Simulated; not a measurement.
# An extra electron or hole in a frame of aqueous NH4+ and F-, 4.6 mol of salt per kg of water from 300 K (84 atoms), part 3 of 5

Does an extra electron or hole in a frame of aqueous NH4+ and F-, 4.6 mol of salt per kg of water from 300 K (84 atoms) stay spread out, or do the atoms trap it?

Kohn-Sham DFT, LDA, PAW (set soft_2), plane waves.

The cell: 2 N, 56 H, 24 O and 2 F. The network of contacts between molecules at the start is that of the classical potential that made the cell. Sampling is at Γ alone, for a cell whose shortest periodic width is 9 Å. The liquid is relaxed first.

So far. Step 2 (Single point at the start): The r.m.s. force at the start is 0.53 eV/Å. Step 3 (Relaxation): The relaxation converged after 40 steps, 6.36 eV below its start, with a largest force component of 0.032 eV/Å.

## (4) Single point at the relaxed geometry

The electronic structure is read at the final geometry, in a run of its own.

The input, input.yaml:

```yaml
crystal:
  lattice:
    - [9.20558, 0.0, 0.0]
    - [0.0, 9.20558, 0.0]
    - [0.0, 0.0, 9.20558]
  atoms:
    - { symbol: "N", position: [0.08145, 0.90458, 0.05484] }
    - { symbol: H, position: [0.09172, 0.79972, 0.00746] }
    - { symbol: H, position: [0.18025, 0.95063, 0.08647] }
    - { symbol: H, position: [0.02819, 0.97071, 0.97883] }
    - { symbol: H, position: [0.02172, 0.89074, 0.15252] }
    - { symbol: "N", position: [0.8153, 0.49832, 0.46931] }
    [... 72 atom lines left out ...]
    - { symbol: H, position: [0.17167, 0.2511, 0.20666] }
    - { symbol: O, position: [0.06626, 0.62851, 0.93533] }
    - { symbol: H, position: [0.04552, 0.63905, 0.82745] }
    - { symbol: H, position: [0.97641, 0.58229, 0.9804] }
    - { symbol: F, position: [0.9212, 0.91425, 0.56731] }
    - { symbol: F, position: [0.46257, 0.77724, 0.89102] }
kpoints:
  mp_grid: { grid: [1, 1, 1] }
hamiltonian:
  xc: lda
scf:
  occupations: { method: fermi_dirac, width: 0.05 }
output:
  forces: true
  stress: true
  populations: true
  dos:
    method: { smearing: { sigma: 0.1 } }
    de: 0.1
    projected: { site_lists: { F: [F], H: [H], "N": ["N"], O: [O] } }
  eigenvalues: true
  write_density: true
  write_potential: true
  volumetric_format: npy
  elf: true
```

Started as:

```bash
> dft run input.yaml --threads 4 --pin off --max-ram 8192MiB --backend cpu --events-out ev --progress --plain --runs-dir out
```

Numbers of over 12 decimals in the logs are rounded to 6 here.

The program printed:

```text
[...]
Crystal: 84 atoms, lattice volume = 780.106 Å³
Basis set: ecut = 420 eV, 15275 PW (Γ)
Bands: 196, of which v1, the nominal top of the filled ones, is band 112 counted from 1 (111 counted from 0)
Symmetry: 1 space group operations
[...]
k-points: 1
[...]
SCF iter   1: F=—  HF=-16556.003551 eV  |F-HF|=—  |Δ(HF+E_count)|=         —  Δρ=8.30e-3  dr2=3.78e-1  ethr=1.77e-3  ⟨swp⟩=5.0  Hψ=793  notcnv=0  defer=76
[...]
SCF iter   9: F=-16555.879223 eV  HF=-16555.879223 eV  |F-HF|=3.56e-9  |Δ(HF+E_count)|=   3.50e-7  Δρ=2.92e-6  dr2=5.78e-8  ethr=4.46e-11  ⟨swp⟩=19.0  Hψ=1824  notcnv=0
SCF 1 converged in 9 iterations: F = -16555.879223 eV  dr2 = 5.78e-8
[...]
SCF converged after 9 iterations
Free energy (F): -16555.879223 eV
[...]
Internal energy: -16555.879223 eV  (E = F + TS)
E sigma→0 (E₀):  -16555.879223 eV
Fermi energy:    -0.214040 eV
[...]
--- Forces (eV/Å), atoms counted from 1 ---
  atom   1  N      0.01638259    -0.00187153    -0.00454863
  atom   2  H     -0.00101682     0.00413739     0.00125433
  atom   3  H     -0.01457101    -0.00288733    -0.00871781
  atom   4  H      0.00248085    -0.00210593     0.00242268
  atom   5  H     -0.00554548    -0.00185201     0.01132640
  atom   6  N     -0.00822888     0.00997013    -0.00956301
  atom   7  H      0.00495961    -0.00780818     0.00841082
  atom   8  H     -0.00131597    -0.00217097     0.00193262
  atom   9  H      0.00041224     0.00005040     0.00115573
  atom  10  H      0.00382595     0.00043919     0.00118965
  atom  11  O      0.00120566     0.00171548     0.00002828
  atom  12  H     -0.00188472     0.00204438     0.00159974
  atom  13  H     -0.00369282     0.00179425    -0.00193595
  atom  14  O     -0.00174543     0.00207010    -0.00965783
[...]
atom  83  F     -0.00250873    -0.00056961    -0.00562181
  atom  84  F     -0.00649194     0.00339203    -0.01646570
  max |Σ_I F_I| component: 9.04e-5 eV/Å
--- Stress (GPa, compression-positive) ---
       -1.741304      -0.214282      -0.627057
       -0.214282      -1.266498       0.045148
       -0.627057       0.045148      -1.441095
  P = ⅓ Tr σ = -1.4830 GPa (-14.830 kbar)
--- Band table (eV) ---
[...]
--- Löwdin populations: 84 sites ---
  site symbol       q [e]
     0      N      5.5612
     1      H      0.6755
     2      H      0.6654
[...]
83      F      7.5533
  spilling = 0.009524 (of n_electrons = 224.000000)
```

Wall time 4.5 s (4 threads of Intel Xeon Platinum 8488C (Sapphire Rapids), shared host); peak memory 0.87 GiB; 14 s of CPU time.

The run gave:

- free energy: -16555.8792 eV
- free energy per atom: -197.0938 eV/atom
- SCF cycles: 9
- pressure: -1.483 GPa
- r.m.s. force component: 0.00645 eV/Å
- longest force: 0.04157 eV/Å
- Fermi energy: -0.214 eV
- gap (highest filled to lowest empty level): 4.975 eV
- spilling of the projection: 0.009524

Löwdin charges by element (they lack the spilled electrons, 0.025 e an atom on average):

| element | coordination | atoms | mean charge (e) | spread | least | most |
| --- | --- | --- | --- | --- | --- | --- |
| F | all | 2 | -0.554 | 3.0e-4 | -0.554 | -0.553 |
| H | all | 56 | 0.372 | 0.019 | 0.325 | 0.410 |
| N | all | 2 | -0.564 | 0.0032 | -0.568 | -0.561 |
| O | all | 24 | -0.685 | 0.0168 | -0.719 | -0.656 |

States in the cell by windows of 1 eV, zero at the Fermi level; the larger projections on atomic orbitals stand beside the total:

| from (eV) | to (eV) | total | O p | H s | F p | N p |
| --- | --- | --- | --- | --- | --- | --- |
| -14 | -10 | 0.0 | 0.0 | 0.0 | 0.0 | 0.0 |
| -10 | -9 | 9.5 | 6.2 | 2.8 | 0.2 | 0.2 |
| -9 | -8 | 38.0 | 21.6 | 11.0 | 0.5 | 4.4 |
| -8 | -7 | 12.5 | 6.2 | 3.5 | 0.1 | 2.5 |
| -7 | -6 | 11.6 | 7.9 | 1.5 | 0.6 | 0.3 |
| -6 | -5 | 16.7 | 12.0 | 1.5 | 1.1 | 0.3 |
| -5 | -4 | 17.1 | 12.8 | 0.8 | 1.7 | 0.3 |
| -4 | -3 | 33.1 | 25.2 | 0.2 | 6.8 | 0.3 |
| -3 | -2 | 29.4 | 28.4 | 0.1 | 0.2 | 0.4 |
| -2 | 2 | 0.0 | 0.0 | 0.0 | 0.0 | 0.0 |
| 2 | 3 | 2.0 | 0.0 | 1.2 | 0.0 | 0.0 |
| 3 | 4 | 0.0 | 0.0 | 0.0 | 0.0 | 0.0 |
| 4 | 5 | 10.3 | 0.6 | 4.5 | 0.0 | 0.0 |

Between -23 and -14 eV lie 56 more states.

The levels nearest the highest filled one (over half full), pooled over k-points and spins:

| level less the highest filled one (eV) | occupation |
| --- | --- |
| -0.253 | 2 |
| -0.239 | 2 |
| -0.203 | 2 |
| -0.196 | 2 |
| -0.150 | 2 |
| 0 | 2 |
| 4.97 | 0 |
| 6.73 | 0 |
| 7.08 | 0 |
| 7.23 | 0 |
| 7.32 | 0 |
| 7.35 | 0 |

Valence density in the bc plane at fractional x = 0.452, with atoms of O and H and F within 0.2 Å of it. It is the smooth field of the valence electrons, not physical close to the nuclei.

Ten steps, logarithmic in the rise over the least value, from '_' (0 e/Å³) to '@' (11 e/Å³), each cell a mean:
```
--==++==::----------::....________..::==++==::....::
**##%%**--............____..____..::==##%%##==::--++
**%%%%##==..________________..__..::++%%@@%%++::--++
++####++--..______________________..==**%%**==::::--
::====--..________________________..::--==--....__..
........____________________________........________
__________________......__________......____________
________________..::::::..________......____________
________________..::--::..________......____________
________________....::..____________..........______
____________________..______________..::------::____
____________________________________..--++##**==::__
____________________________________::==##%%%%++::..
____________________________________::==##%%##++::..
____________________________________::==****++--..__
____________________________________..--==--::....__
......______________________________....::..........
::::......________________________..::::::......::::
----::....______________________::==++**==::::::----
--::....____....::::..________..--**%%%%**==::::----
::..______..::==++==::..______..--**%%%%##==::....::
__________::==**%%##==::______..::==**##++--..______
________..--++##%%%%++::..______..::==++==::..______
....::..::==++**##**==::..________..::----::..______
```
Columns run along b (9.2 Å), rows up along c (9.2 Å). Atoms in or near the plane, at fractional coordinates: O at (0.32, 0.06), H at (0.23, 0.01), O at (0.82, 0.46), H at (0.77, 0.36), O at (0.73, 0.15), H at (0.75, 0.04), O at (0.07, 0.89), H at (0.96, 0.90), F at (0.78, 0.89).

ELF in the bc plane at fractional x = 0.452, with atoms of O and H and F within 0.2 Å of it. It is the smooth field of the valence electrons, not physical close to the nuclei.

Values, 13 rows by 16 columns, each cell a mean:
```
0.76 0.80 0.61 0.37 0.52 0.45 0.34 0.10 0.12 0.06 0.10 0.52 0.70 0.65 0.19 0.64
0.76 0.57 0.70 0.17 0.03 0.04 0.03 0.12 0.20 0.10 0.17 0.71 0.68 0.76 0.27 0.80
0.55 0.68 0.44 0.07 0.00 0.01 0.01 0.02 0.03 0.02 0.05 0.29 0.52 0.46 0.09 0.23
0.13 0.16 0.06 0.01 0.02 0.08 0.11 0.05 0.01 0.06 0.16 0.14 0.06 0.03 0.01 0.03
0.00 0.00 0.00 0.00 0.04 0.20 0.31 0.12 0.02 0.10 0.27 0.21 0.07 0.02 0.01 0.00
0.00 0.00 0.00 0.00 0.02 0.09 0.13 0.07 0.02 0.03 0.08 0.15 0.37 0.46 0.25 0.05
0.02 0.00 0.00 0.00 0.00 0.01 0.02 0.01 0.00 0.00 0.07 0.47 0.80 0.64 0.70 0.25
0.02 0.01 0.02 0.02 0.00 0.00 0.00 0.00 0.00 0.00 0.10 0.57 0.83 0.66 0.70 0.23
0.08 0.04 0.09 0.10 0.03 0.00 0.00 0.00 0.00 0.00 0.04 0.34 0.70 0.48 0.16 0.09
0.41 0.14 0.11 0.10 0.04 0.04 0.03 0.00 0.01 0.07 0.30 0.47 0.40 0.12 0.20 0.48
0.58 0.17 0.05 0.06 0.31 0.56 0.34 0.03 0.01 0.24 0.70 0.64 0.78 0.40 0.43 0.63
0.18 0.04 0.03 0.33 0.74 0.77 0.65 0.11 0.02 0.16 0.59 0.68 0.78 0.36 0.09 0.19
0.21 0.34 0.18 0.78 0.81 0.64 0.69 0.16 0.02 0.02 0.12 0.46 0.56 0.17 0.02 0.05
```
Columns run along b (9.2 Å), rows up along c (9.2 Å). Atoms in or near the plane, at fractional coordinates: O at (0.32, 0.06), H at (0.23, 0.01), O at (0.82, 0.46), H at (0.77, 0.36), O at (0.73, 0.15), H at (0.75, 0.04), O at (0.07, 0.89), H at (0.96, 0.90), F at (0.78, 0.89).

Filled and empty levels are parted by 4.97 eV (at Γ alone); a local or semilocal functional tends to put such gaps too low. In a disordered cell it changes from sample to sample and from frame to frame. Mean Löwdin charges: F -0.55, H +0.37, N -0.56, O -0.69 e (they miss 0.95 % of the electrons, so they add up to more than the cell's charge). The largest share in the top eV of filled states is O p (96 % of the projected weight), and in the lowest eV of empty states H s (68 % of the projected weight).

## (5) An extra electron, atoms held

The electron count changes by one with the atoms held: a vertical process, on a uniform background, with spin and a narrow Fermi–Dirac smearing. Its energy against the neutral cell hangs on the program's zero of potential.

The input, input.yaml:

```yaml
crystal:
  lattice:
    - [9.20558, 0.0, 0.0]
    - [0.0, 9.20558, 0.0]
    - [0.0, 0.0, 9.20558]
  atoms:
    [... the 84 atom lines of step 4 ...]
total_charge: -1
kpoints:
  mp_grid: { grid: [1, 1, 1] }
hamiltonian:
  xc: lda
scf:
  occupations: { method: fermi_dirac, width: 0.01 }
  lower_state_search: "off"
output:
  forces: true
  stress: true
  populations: true
  dos:
    method: { smearing: { sigma: 0.1 } }
    de: 0.1
    projected: { site_lists: { F: [F], H: [H], "N": ["N"], O: [O] } }
  eigenvalues: true
  write_density: true
  write_potential: true
  volumetric_format: npy
magnetization:
  spin_polarized: true
  initial_magnetization: 1
```

The program printed:

```text
[...]
Crystal: 84 atoms, lattice volume = 780.106 Å³
Basis set: ecut = 420 eV, 15275 PW (Γ)
Bands: 197, of which v1, the nominal top of the filled ones, is band 113 counted from 1 (112 counted from 0)
Symmetry: 1 space group operations
[...]
k-points: 1
[... 12 lines on functional and potentials left out ...]
Starting moments: Σ|m| = 1 μB on 84 of 84 sites
[...]
SCF iter   1: F=—  HF=-16582.857524 eV  |F-HF|=—  |Δ(HF+E_count)|=         —  Δρ=5.60e-2 (↑5.54e-2 ↓5.60e-2)  dr2=8.99e1  dr2_m=6.77e-3  M=1.000 μB ∫|m|=1.003 μB  β_m=1.00  ethr=3.10e-3  ⟨swp⟩=6.0  Hψ=1780  notcnv=0  defer=58
[...]
spin=Collinear: Resta preconditioning applied to the charge; magnetization (m = ρ↑ − ρ↓) channel mixes plain (no charge-response kernel on spin).
SCF iter   2: F=—  HF=-16559.553780 eV  |F-HF|=—  |Δ(HF+E_count)|=         —  Δρ=2.50e-2 (↑2.49e-2 ↓2.50e-2)  dr2=1.71e1  dr2_m=2.80e-4  M=0.967 μB ∫|m|=0.979 μB  β_m=0.30  ethr=3.10e-3  ⟨swp⟩=3.0  Hψ=698  notcnv=0  defer=156
[...]
SCF iter   8: F=—  HF=-16553.715163 eV  |F-HF|=—  |Δ(HF+E_count)|=   1.79e-3  Δρ=1.34e-4 (↑1.19e-4 ↓1.34e-4)  dr2=2.21e-4  dr2_m=6.85e-5  M=0.994 μB ∫|m|=1.012 μB  β_m=0.30  ethr=1.42e-6  ⟨swp⟩=2.0  Hψ=404  notcnv=0  defer=156
[...]
spin-set hold released at iteration 8 (site moments contracting): the magnetisation degrees of freedom join the quasi-Newton model from the next iteration; the mixer history was flushed
SCF iter   9: F=—  HF=-16553.715479 eV  |F-HF|=—  |Δ(HF+E_count)|=   3.16e-4  Δρ=9.79e-5 (↑8.53e-5 ↓9.79e-5)  dr2=1.20e-4  dr2_m=3.68e-5  M=0.995 μB ∫|m|=1.014 μB  β_m=0.65  ethr=9.82e-8  ⟨swp⟩=2.0  Hψ=270  notcnv=0  defer=156
[...]
SCF iter  15: F=-16553.716970 eV  HF=-16553.716970 eV  |F-HF|=5.28e-10  |Δ(HF+E_count)|=   1.11e-8  Δρ=3.46e-7 (↑3.46e-7 ↓3.12e-7)  dr2=2.90e-9  dr2_m=7.81e-11  M=0.997 μB ∫|m|=1.018 μB  ethr=4.05e-12  ⟨swp⟩=6.0  Hψ=1646  notcnv=0
SCF 1 converged in 15 iterations: F = -16553.716970 eV  dr2 = 2.90e-9
[...]
SCF converged after 15 iterations
Magnetization: 0.9968 μB (112.9984 up, 112.0016 down)
Absolute magnetization: 1.0192 μB (∫|ρ↑−ρ↓|, with the PAW one-centre terms)
[...]
Per-site moments (μB) at R_I (Å): [(0.00333752, 0.430998), (9.125661006037503e-5, 0.438682), (0.000228922, 0.430998), (0.000208834, 0.432748), (0.000115471, 0.437936), [...]
Free energy (F): -16553.716970 eV
[...]
Internal energy: -16553.716733 eV  (E = F + TS)
E sigma→0 (E₀):  -16553.716852 eV
Entropy (-TS):   -0.000237 eV (-0.003 meV/atom)
Fermi energy:    2.130627 eV
[...]
--- Forces (eV/Å), atoms counted from 1 ---
  atom   1  N      0.00950079    -0.03629279    -0.00454966
  atom   2  H      0.01250097     0.02143061    -0.00402836
  atom   3  H      0.03088427     0.00760872     0.00425081
  atom   4  H     -0.03335246     0.02368549    -0.03132921
  atom   5  H     -0.03066081     0.02148202     0.04509722
  atom   6  N     -0.04519128     0.05989277    -0.01837151
  atom   7  H     -0.02735288     0.01032762     0.03380647
  atom   8  H      0.01664962    -0.01168719    -0.00894717
  atom   9  H      0.03553421    -0.08777208     0.02436496
  atom  10  H      0.02548092    -0.01950196     0.02837246
  atom  11  O     -0.01011470     0.02720180     0.00882526
  atom  12  H     -0.00056904    -0.04337855    -0.00207921
  atom  13  H     -0.00054156    -0.00967741    -0.03394042
  atom  14  O     -0.03183223    -0.02574586     0.00302418
[...]
atom  83  F     -0.01383797    -0.06129831     0.01178091
  atom  84  F      0.00444373    -0.00206221    -0.03090080
  max |Σ_I F_I| component: 5.38e-5 eV/Å
--- Stress (GPa, compression-positive) ---
       -1.489660      -0.186670      -0.583816
       -0.186670      -1.008066       0.026542
       -0.583816       0.026542      -1.178875
  P = ⅓ Tr σ = -1.2255 GPa (-12.255 kbar)
--- Band table (eV) ---
[...]
--- Löwdin populations: 84 sites ---
  site symbol       q [e]    m [muB]
     0      N      5.5745     0.0146
     1      H      0.6828     0.0056
     2      H      0.6730     0.0070
[...]
83      F      7.5560     0.0025
  spilling = 0.010153 (of n_electrons = 225.000000)
```

It took 9.2 s on 4 threads; peak memory 1.2 GiB.

An extra electron, atoms held: the energy stands 2.16 eV above that of the reference, with a moment of 1.00 μB.

The levels nearest the highest filled one (over half full), pooled over k-points and spins:

| level less the highest filled one (eV) | occupation |
| --- | --- |
| -4.95 | 1 |
| -4.84 | 1 |
| -4.83 | 1 |
| 0 | 0.998 |
| 0.129 | 0.002 |
| 1.75 | 0 |
| 1.94 | 0 |
| 2.05 | 0 |

Spin density in the bc plane at fractional x = 0.452, with atoms of O and H and F within 0.2 Å of it.

Values in units of 1e-3 e/Å³, 13 rows by 16 columns, each cell a mean:
```
0.9 1.4 0.2 1.3 0.7 0.4 0.8 0.9 0.8 1.0 1.0 0.3 1.2 0.4 1.5 1.5
3.8 6.5 0.3 0.9 1.4 1.3 1.2 1.0 0.9 1.2 1.1 0.2 3.1 0.6 1.2 1.2
0.3 0.3 0.5 1.1 1.3 1.2 1.1 1.0 1.1 1.3 1.4 0.8 0.3 0.6 1.3 1.1
1.3 1.2 1.3 1.3 1.2 1.0 0.7 0.9 1.1 1.2 1.1 1.1 1.3 1.4 1.5 1.4
1.5 1.5 1.5 1.4 1.3 1.1 0.9 0.9 1.2 1.2 0.9 1.0 1.2 1.3 1.4 1.5
1.6 1.6 1.6 1.5 1.5 1.4 1.3 1.3 1.4 1.5 1.4 1.1 0.5 0.4 0.8 1.4
1.7 1.7 1.6 1.6 1.6 1.6 1.6 1.6 1.7 1.7 1.6 0.6 1.3 4.2 0.1 1.1
1.9 1.8 1.6 1.5 1.5 1.6 1.6 1.7 1.8 2.0 2.0 1.2 2.0 7.5 0.4 1.1
1.4 1.5 1.3 1.4 1.5 1.6 1.6 1.6 1.8 2.0 2.3 2.7 2.2 0.6 0.6 1.1
0.4 1.0 1.0 1.3 1.5 1.5 1.5 1.5 1.6 1.6 1.1 0.7 0.7 0.8 0.6 0.2
0.2 0.9 1.0 1.0 0.7 0.6 0.8 1.1 1.3 1.0 0.3 5.8 4.2 0.2 0.8 0.1
0.9 1.0 1.0 0.4 1.3 1.8 0.2 0.7 1.0 0.8 0.2 2.8 1.8 0.6 1.4 1.1
0.8 0.5 1.0 0.9 2.2 4.4 0.3 0.7 0.9 0.9 0.8 0.7 1.1 1.4 1.7 1.5
```
Columns run along b (9.2 Å), rows up along c (9.2 Å). Atoms in or near the plane, at fractional coordinates: O at (0.32, 0.06), H at (0.23, 0.01), O at (0.82, 0.46), H at (0.77, 0.36), O at (0.73, 0.15), H at (0.75, 0.04), O at (0.07, 0.89), H at (0.96, 0.90), F at (0.78, 0.89).

[end of part 3 of 5]

[Logs are printed without paths, hosts, clocks, repeated set-up lines and the standing remarks that a program may print on its own settings, such as how far it seeks lower states.]

[Hosts, paths, dates, database ids (printed as entryN), source tags and the programs' standing remarks are cut or masked in the printed files.]
